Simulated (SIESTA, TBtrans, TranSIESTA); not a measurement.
# Transport through two Al(111) faces with their outer planes 2.6 Å apart, first of a series, part 3 of 3

Aim: the trend of the conductance over a series that starts from two Al(111) faces with their outer planes 2.6 Å apart. The current runs along the third cell vector; the first and last atoms are layers of the leads.

SIESTA 5.4.2, TranSIESTA 5.4.2 and TBtrans 5.4.2; PBE, numerical atomic orbitals (DZP), PseudoDojo norm-conserving files converted to PSML; Green functions with half-infinite leads (the session's first sound run).

So far, conductance (G₀): step 4 (T(E) at 0 V, case gap 2.6 Å) 1.25; step 6 (another cell, case gap 3.1 Å) 0.893; step 8 (another cell, case gap 3.6 Å) 0.550.

## 10. T(E) at 0 V, case gap 4.1 Å

This step: PBE, numerical atomic orbitals (DZP), PseudoDojo norm-conserving files converted to PSML; open system by non-equilibrium Green functions (TBtrans 5.4.2).

Input file TBT.fdf:

```
TS.Voltage 0 eV
%block TBT.k
  18 0 0 0.0
  0 18 0 0.0
  0 0 1 0.0
%endblock TBT.k
%block TBT.Contour.line
  from -1.02 eV to 1.02 eV
  delta 0.04 eV
  method mid-rule
%endblock TBT.Contour.line
TBT.T.Bulk true
TBT.DOS.Gf true
TBT.T.Eig 0
TBT.Elecs.Eta 0.0001 eV
%include DEV.fdf
```

Command:

```sh
$ OMP_NUM_THREADS=1 mpirun -n 4 tbtrans TBT.fdf > s3.tbt0.out
```

Log:

```text
[set-up: chosen lines alone; mixer, timer, moment and ruler lines and repeats of a warning are left out throughout]
                           *  WELCOME TO TBtrans  *
reinit: Reading from file TBT.fdf
reinit: System Label: DEV
tbt: Number of transport k-points = 164
tbt: Electronic temperature (reference)             =  300.0000 K
tbt: No applied bias
tbt:           >> Electrodes <<
tbt: >> Left
tbt:   Chemical shift                               =    0.000000 eV
tbt:   Electronic temperature                       =  300.000000 K
[...]
Overlap          :  S(37,6368)|@R=2 =   0.00
 Right principal cell is extending out with 384 elements:
    Atom 1 connects with atom 3
    Orbital 11 connects with orbital 37
    Hamiltonian value: |H(11,9826)|@R=-2 =  0.108E-06 eV
    Overlap          :  S(11,9826)|@R=-2 =   0.00
Region (6): [A]-device
  [ 4 -- 9 ]
  [ 1 -- 3 ]
  [ 4 -- 6 ]
  [ 10 -- 12 ]
  [ 7 -- 9 ]
Region (3): [TRI] device region
tbt: [memory] sum of electrode and sparse: 8.499 MB
tbt: Estimated file size of DEV.TBT.nc: 5.083 MB
[...]
Currents (ensure entire Fermi function window):
Left -> Right, V [V] / I [A]:  0.00000     V /  0.00000     A
Left -> Right, V [V] / P [W]:  0.00000     V /  0.00000     W
```

Elapsed: 22 s, on 4 MPI ranks of Arm Neoverse V2, shared host; peak memory 0.2 GiB.

One spin. Table of transmission by energy, zero at the Fermi level:

```tsv
energy (eV)	transmission
-1.000	0.234
-0.960	0.244
-0.880	0.259
-0.840	0.259
-0.800	0.263
-0.720	0.300
-0.680	0.290
-0.640	0.281
-0.560	0.308
-0.520	0.327
-0.440	0.271
-0.400	0.267
-0.360	0.271
-0.280	0.262
-0.240	0.267
-0.200	0.273
-0.120	0.281
-0.080	0.286
-0.040	0.325
0.000	0.291
0.040	0.293
0.080	0.301
0.120	0.302
0.200	0.314
0.240	0.320
0.280	0.327
0.360	0.339
0.400	0.345
0.440	0.354
0.520	0.366
0.560	0.369
0.640	0.375
0.680	0.368
0.720	0.368
0.800	0.376
0.840	0.377
0.880	0.395
0.960	0.385
1.000	0.391
```

The conductance is 0.299 G0, 0.24 times that of the case gap 2.6 Å. Per area that is a resistance of 0.00305 Ω µm², or 2.36 fΩ m² once the contact resistance of the lead's 1.330 channels (thermal mean) is taken off.

## 11. The junction at zero bias, case gap 4.6 Å

This step: PBE, numerical atomic orbitals (DZP), PseudoDojo norm-conserving files converted to PSML; open system by non-equilibrium Green functions (TranSIESTA 5.4.2).

Changed here: gap 4.6 Å.

Input file DEV.fdf:

```
SystemLabel DEV
NumberOfAtoms 12
NumberOfSpecies 1
%block ChemicalSpeciesLabel
  1 13 Al
%endblock ChemicalSpeciesLabel
LatticeConstant 1.0 Ang
%block LatticeVectors
  2.856711 0.000000 0.000000
  1.428356 2.473985 0.000000
  0.000000 0.000000 30.257446
%endblock LatticeVectors
AtomicCoordinatesFormat Ang
%block AtomicCoordinatesAndAtomicSpecies
  0.000000 0.000000 1.166248 1
  1.428356 0.824662 3.498743 1
  2.856711 1.649323 5.831238 1
  0.000000 0.000000 8.163733 1
  1.428356 0.824662 10.496228 1
  2.856711 1.649323 12.828723 1
  0.000000 0.000000 17.428723 1
  1.428356 0.824662 19.761218 1
  2.856711 1.649323 22.093713 1
  0.000000 0.000000 24.426208 1
  1.428356 0.824662 26.758703 1
  2.856711 1.649323 29.091198 1
%endblock AtomicCoordinatesAndAtomicSpecies
XC.Functional GGA
XC.Authors PBE
PAO.BasisSize DZP
PAO.EnergyShift 0.01 Ry
PAO.SplitNorm 0.15
Mesh.Cutoff 250 Ry
ElectronicTemperature 300 K
Spin non-polarized
MaxSCFIterations 200
SCF.MustConverge true
SCF.DM.Tolerance 0.002
SCF.H.Tolerance 0.03 eV
TS.SCF.DM.Tolerance 0.0001
TS.SCF.H.Tolerance 2.205e-04 Ry
SCF.Mixer.Method Pulay
SCF.Mixer.Weight 0.05
SCF.Mixer.History 10
WriteMullikenPop 1
%block kgrid.MonkhorstPack
  10 0 0 0.0
  0 10 0 0.0
  0 0 2 0.0
%endblock kgrid.MonkhorstPack
%block TS.Elecs
  Left
  Right
%endblock TS.Elecs
%block TS.Elec.Left
  HS ELEC.TSHS
  DM-init bulk
  chemical-potential Left
  semi-inf-direction -A3
  electrode-position 1
  bulk true
  Eta 0.0001 eV
  Out-of-core true
  tbt.Out-of-core false
%endblock TS.Elec.Left
%block TS.Elec.Right
  HS ELEC.TSHS
  DM-init bulk
  chemical-potential Right
  semi-inf-direction +A3
  electrode-position end -1
  bulk true
  Eta 0.0001 eV
  Out-of-core true
  tbt.Out-of-core false
%endblock TS.Elec.Right
%block TS.ChemPots
  Left
  Right
%endblock TS.ChemPots
%block TS.ChemPot.Left
  mu V/2
  contour.eq
    begin
      C-Left
      T-Left
    end
%endblock TS.ChemPot.Left
%block TS.Contour.C-Left
  part circle
  from -30.0 eV + V/2 to -10 kT + V/2
  points 25
  method g-legendre
%endblock TS.Contour.C-Left
%block TS.Contour.T-Left
  part tail
  from prev to inf
  points 10
  method g-fermi
%endblock TS.Contour.T-Left
%block TS.ChemPot.Right
  mu -V/2
  contour.eq
    begin
      C-Right
      T-Right
    end
%endblock TS.ChemPot.Right
%block TS.Contour.C-Right
  part circle
  from -30.0 eV - V/2 to -10 kT - V/2
  points 25
  method g-legendre
%endblock TS.Contour.C-Right
%block TS.Contour.T-Right
  part tail
  from prev to inf
  points 10
  method g-fermi
%endblock TS.Contour.T-Right
TS.Elecs.Neglect.Principal true
TS.Contours.Eq.Pole 2.5 eV
%block TS.Contours.nEq
  neq
%endblock TS.Contours.nEq
%block TS.Contour.nEq.neq
  part line
  from -|V|/2 - 5 kT to |V|/2 + 5 kT
  delta 0.02 eV
  method mid-rule
%endblock TS.Contour.nEq.neq
Diag.ParallelOverK true
SaveElectrostaticPotential true
DM.UseSaveDM true
SolutionMethod transiesta
TS.Voltage 0 eV
TS.SCF.dQ.Converge false
TS.Contours.nEq.Eta 0.005 eV
```

Command:

```sh
$ OMP_NUM_THREADS=1 mpirun -n 4 siesta DEV.fdf > s4.scf0.out
```

Log:

```text
[...]
initatomlists: Number of atoms, orbitals, and projectors:     12   156   216
siesta: k-grid: Number of k-points = 116
ts: Voltage                                         =    0.0000 Volts
Attempting to read DM, EDM from TSDE file... Failed...
Attempting to read DM from file... Failed...
InitMesh: MESH = 24 x 24 x 288 = 165888
[...]
iscf     Eharris(eV)        E_KS(eV)     FreeEng(eV)     dDmax    Ef(eV) dHmax(eV)
[...]
ts-scf:   17     -947.403838     -947.382694     -947.382694  0.000293 -4.850388  0.006095
[...]
ts-scf:   19     -947.367833     -947.384901     -947.384901  0.000225 -4.850388  0.001948
ts-q:    17.032     8.033     0.967     8.033     0.967 -0.250E-03
ts-scf:   20     -947.390130     -947.387477     -947.387477  0.000029 -4.850388  0.002886
[...]
SCF Convergence by DM+H criterion
max |DM_out - DM_in|         :     0.0000285837
max |H_out - H_in|      (eV) :     0.0028861612
     Q(TS) - Q(dev)          :    -0.0002501297
SCF cycle converged after 20 iterations
Total charge                  [Q]  :     35.99975
Excess charge                [dQ]  : -2.50130E-04
siesta:         Total =    -754.970752
siesta:         Fermi =      -4.850388
Job completed
```

It took 83 s on 4 MPI ranks; peak memory 0.95 GiB.

The open region is not held to a fixed charge; it ends 2.5e-4 electron under neutrality, which is small.

## 12. Transmission at zero bias, case gap 4.6 Å

This step: PBE, numerical atomic orbitals (DZP), PseudoDojo norm-conserving files converted to PSML; open system by non-equilibrium Green functions (TBtrans 5.4.2).

TBT.fdf is that of step 10.

Command:

```sh
$ OMP_NUM_THREADS=1 mpirun -n 4 tbtrans TBT.fdf > s4.tbt0.out
```

Log:

```text
[set-up: chosen lines alone; mixer, timer, moment and ruler lines and repeats of a warning are left out throughout]
                           *  WELCOME TO TBtrans  *
reinit: Reading from file TBT.fdf
reinit: System Label: DEV
tbt: Number of transport k-points = 164
tbt: Electronic temperature (reference)             =  300.0000 K
tbt: No applied bias
tbt:           >> Electrodes <<
tbt: >> Left
tbt:   Chemical shift                               =    0.000000 eV
tbt:   Electronic temperature                       =  300.000000 K
[...]
Overlap          :  S(37,6368)|@R=2 =   0.00
 Right principal cell is extending out with 384 elements:
    Atom 1 connects with atom 3
    Orbital 11 connects with orbital 37
    Hamiltonian value: |H(11,9826)|@R=-2 =  0.108E-06 eV
    Overlap          :  S(11,9826)|@R=-2 =   0.00
Region (6): [A]-device
  [ 4 -- 9 ]
  [ 1 -- 3 ]
  [ 4 -- 6 ]
  [ 10 -- 12 ]
  [ 7 -- 9 ]
Region (3): [TRI] device region
tbt: [memory] sum of electrode and sparse: 8.459 MB
tbt: Estimated file size of DEV.TBT.nc: 5.083 MB
[...]
Currents (ensure entire Fermi function window):
Left -> Right, V [V] / I [A]:  0.00000     V /  0.00000     A
Left -> Right, V [V] / P [W]:  0.00000     V /  0.00000     W
```

Elapsed: 22 s, on 4 MPI ranks; peak memory 0.21 GiB.

One spin. Table of transmission by energy, zero at the Fermi level:

energy (eV), transmission and a bar from the least value:
```
   -1.000      0.092 
   -0.920      0.102 ##
   -0.800      0.120 #######
   -0.720      0.120 ######
   -0.600      0.147 #############
   -0.560      0.151 ##############
   -0.520      0.135 ##########
   -0.440      0.119 ######
   -0.320      0.119 ######
   -0.240      0.123 #######
   -0.160      0.129 #########
   -0.040      0.136 ##########
    0.000      0.137 ##########
    0.040      0.145 ############
    0.160      0.148 #############
    0.240      0.157 ###############
    0.320      0.165 #################
    0.440      0.180 ####################
    0.520      0.190 #######################
    0.600      0.198 ########################
    0.720      0.194 ########################
    0.800      0.198 #########################
    0.920      0.203 ##########################
    0.960      0.222 ##############################
    1.000      0.212 ############################
```

The conductance is 0.139 G0, 0.11 times that of the case gap 2.6 Å. Per area that is a resistance of 0.00656 Ω µm², or 5.88 fΩ m² once the contact resistance of the lead's 1.330 channels (thermal mean) is taken off.

## 13. Self-consistent junction, 0 V, case gap 5.2 Å

This step: PBE, numerical atomic orbitals (DZP), PseudoDojo norm-conserving files converted to PSML; open system by non-equilibrium Green functions (TranSIESTA 5.4.2).

Changed here: gap 5.2 Å.

DEV.fdf, as its differences from that of step 11:

```diff
@@ -10,3 +10,3 @@
   1.428356 2.473985 0.000000
-  0.000000 0.000000 30.257446
+  0.000000 0.000000 30.857446
 %endblock LatticeVectors
@@ -20,8 +20,8 @@
   2.856711 1.649323 12.828723 1
-  0.000000 0.000000 17.428723 1
-  1.428356 0.824662 19.761218 1
-  2.856711 1.649323 22.093713 1
-  0.000000 0.000000 24.426208 1
-  1.428356 0.824662 26.758703 1
-  2.856711 1.649323 29.091198 1
+  0.000000 0.000000 18.028723 1
+  1.428356 0.824662 20.361218 1
+  2.856711 1.649323 22.693713 1
+  0.000000 0.000000 25.026208 1
+  1.428356 0.824662 27.358703 1
+  2.856711 1.649323 29.691198 1
 %endblock AtomicCoordinatesAndAtomicSpecies
```

Command:

```sh
$ OMP_NUM_THREADS=1 mpirun -n 4 siesta DEV.fdf > s5.scf0.out
```

Log:

```text
[...]
initatomlists: Number of atoms, orbitals, and projectors:     12   156   216
siesta: k-grid: Number of k-points = 116
ts: Voltage                                         =    0.0000 Volts
Attempting to read DM, EDM from TSDE file... Failed...
Attempting to read DM from file... Failed...
InitMesh: MESH = 24 x 24 x 300 = 172800
[...]
iscf     Eharris(eV)        E_KS(eV)     FreeEng(eV)     dDmax    Ef(eV) dHmax(eV)
[...]
ts-scf:   16     -947.283692     -947.302193     -947.302193  0.000341 -4.848720  0.029323
[...]
ts-scf:   18     -947.285653     -947.310369     -947.310369  0.000367 -4.848720  0.002925
ts-q:    17.035     8.033     0.966     8.033     0.966 -0.409E-03
ts-scf:   19     -947.311600     -947.310978     -947.310978  0.000019 -4.848720  0.002240
[...]
SCF Convergence by DM+H criterion
max |DM_out - DM_in|         :     0.0000193194
max |H_out - H_in|      (eV) :     0.0022403850
     Q(TS) - Q(dev)          :    -0.0004089548
SCF cycle converged after 19 iterations
Total charge                  [Q]  :     35.99959
Excess charge                [dQ]  : -4.08955E-04
siesta:         Total =    -754.894253
siesta:         Fermi =      -4.848720
Job completed
```

The job ended after 74 s (4 MPI ranks; peak memory 0.95 GiB).

The open region is not held to a fixed charge; it ends 4.1e-4 electron under neutrality, which is small.

## 14. T(E) at 0 V, case gap 5.2 Å

This step: PBE, numerical atomic orbitals (DZP), PseudoDojo norm-conserving files converted to PSML; open system by non-equilibrium Green functions (TBtrans 5.4.2).

TBT.fdf is that of step 12.

Command:

```sh
$ OMP_NUM_THREADS=1 mpirun -n 4 tbtrans TBT.fdf > s5.tbt0.out
```

Log:

```text
[set-up: chosen lines alone; mixer, timer, moment and ruler lines and repeats of a warning are left out throughout]
                           *  WELCOME TO TBtrans  *
reinit: Reading from file TBT.fdf
reinit: System Label: DEV
tbt: Number of transport k-points = 164
tbt: Electronic temperature (reference)             =  300.0000 K
tbt: No applied bias
tbt:           >> Electrodes <<
tbt: >> Left
tbt:   Chemical shift                               =    0.000000 eV
tbt:   Electronic temperature                       =  300.000000 K
[...]
Overlap          :  S(37,6368)|@R=2 =   0.00
 Right principal cell is extending out with 384 elements:
    Atom 1 connects with atom 3
    Orbital 11 connects with orbital 37
    Hamiltonian value: |H(11,9826)|@R=-2 =  0.108E-06 eV
    Overlap          :  S(11,9826)|@R=-2 =   0.00
Region (6): [A]-device
  [ 4 -- 9 ]
  [ 1 -- 3 ]
  [ 4 -- 6 ]
  [ 10 -- 12 ]
  [ 7 -- 9 ]
Region (4): [TRI] device region
tbt: [memory] sum of electrode and sparse: 8.310 MB
tbt: Estimated file size of DEV.TBT.nc: 5.083 MB
[...]
Currents (ensure entire Fermi function window):
Left -> Right, V [V] / I [A]:  0.00000     V /  0.00000     A
Left -> Right, V [V] / P [W]:  0.00000     V /  0.00000     W
```

The job ended after 22 s (4 MPI ranks; peak memory 0.22 GiB).

One spin. Transmission against energy, zero at the Fermi level:

energy (eV), transmission and a bar from the least value:
```
   -1.000      0.026 
   -0.920      0.029 #
   -0.800      0.046 ########
   -0.720      0.035 ###
   -0.600      0.064 ###############
   -0.520      0.039 #####
   -0.480      0.045 ########
   -0.440      0.043 #######
   -0.320      0.040 ######
   -0.240      0.042 ######
   -0.160      0.044 #######
   -0.120      0.082 ######################
   -0.040      0.049 #########
    0.000      0.050 #########
    0.040      0.051 ##########
    0.160      0.057 ############
    0.240      0.058 #############
    0.320      0.062 ##############
    0.440      0.069 #################
    0.520      0.074 ###################
    0.600      0.081 ######################
    0.720      0.080 ######################
    0.800      0.083 #######################
    0.920      0.087 ########################
    1.000      0.100 ##############################
```

The conductance is 0.0507 G0, 0.040 times that of the case gap 2.6 Å. Per area that is a resistance of 0.0180 Ω µm².

## 15. Comparing the runs

The series side by side:

```tsv
case	conductance (G₀)
gap 2.6 Å	1.251
gap 3.1 Å	0.8935
gap 3.6 Å	0.5498
gap 4.1 Å	0.2993
gap 4.6 Å	0.1390
gap 5.2 Å	0.05066
```

The runs together. Transmission against energy, zero at the Fermi level:

```tsv
energy (eV)	gap 2.6 Å	gap 3.1 Å	gap 3.6 Å	gap 4.1 Å	gap 4.6 Å	gap 5.2 Å
-1.000	1.18	0.873	0.509	0.234	0.0921	0.0264
-0.920	1.16	0.887	0.519	0.258	0.102	0.0290
-0.840	1.17	0.907	0.529	0.259	0.119	0.0432
-0.760	1.21	0.908	0.546	0.274	0.124	0.0367
-0.680	1.22	0.899	0.551	0.290	0.135	0.0389
-0.600	1.18	0.891	0.562	0.286	0.147	0.0638
-0.520	1.18	0.882	0.571	0.327	0.135	0.0394
-0.440	1.17	0.886	0.556	0.271	0.119	0.0429
-0.360	1.18	0.863	0.519	0.271	0.119	0.0393
-0.280	1.19	0.845	0.504	0.262	0.120	0.0407
-0.200	1.17	0.845	0.511	0.273	0.126	0.0432
-0.120	1.26	0.881	0.535	0.281	0.132	0.0818
-0.040	1.28	0.902	0.548	0.325	0.136	0.0487
0.000	1.23	0.885	0.548	0.291	0.137	0.0495
0.040	1.23	0.894	0.559	0.293	0.145	0.0505
0.120	1.30	0.922	0.557	0.302	0.147	0.0533
0.200	1.33	0.940	0.574	0.314	0.152	0.0580
0.280	1.34	0.953	0.589	0.327	0.161	0.0602
0.360	1.37	0.966	0.601	0.339	0.169	0.0640
0.440	1.39	0.974	0.617	0.354	0.180	0.0688
0.520	1.40	0.990	0.625	0.366	0.190	0.0738
0.600	1.42	1.01	0.632	0.373	0.198	0.0812
0.640	1.42	1.02	0.636	0.375	0.198	0.0795
0.680	1.40	1.03	0.638	0.368	0.194	0.0786
0.760	1.41	1.06	0.649	0.375	0.197	0.0815
0.840	1.44	1.07	0.667	0.377	0.199	0.0838
0.920	1.47	1.09	0.688	0.386	0.203	0.0868
1.000	1.44	1.09	0.709	0.391	0.212	0.100
```

## 16. The series

This step: conductance over a series of junctions (SIESTA post-processed).

The members are gathered to read the trend.

Conductance against gap:

```tsv
gap (Å)	conductance (G0 = 2e²/h, a cell)
2.60	1.25
3.10	0.893
3.60	0.550
4.10	0.299
4.60	0.139
5.20	0.0507
```

## 17. Summary of results

```yaml
conductance_gap_2p6_a: 1.25 G₀
conductance_gap_5p2_a: 0.0507 G₀
```

What this shows: The conductance goes from 1.25 to 0.0507 G0 as the gap goes from 2.6 to 5.2 Å, falling at every step. The slope over the last step, 1.68 per Å, answers to an apparent barrier (β/1.025)² of 2.7 eV; the slopes between members are 0.67, 0.97, 1.2, 1.5, 1.7 per Å, so the figure is rough. In the case gap 2.6 Å the junction passes 94 % of what the lead's channels allow, close to ballistic. The geometry stands as built, unrelaxed. The transverse mesh and the energy step were not refined, so the conductance is not shown to be converged. TranSIESTA warns that the electrodes have fewer than the 20 k-points along the current that it recommends. Of the session's 19 records, 5 are not shown: repeated electrode runs and relaxations, cycles of the same form as earlier ones, some side tests of settings, or summaries that rest on unsound runs.

[Logs are printed without paths, hosts, clocks, repeated set-up lines and the standing remarks that a program may print on its own settings, such as how far it seeks lower states.]

[Hosts, paths, dates, database ids (printed as entryN), source tags and the programs' standing remarks are cut or masked in the printed files.]

[The hand estimate by Mott's formula is printed only where it lies within 25 % of the full integral.]
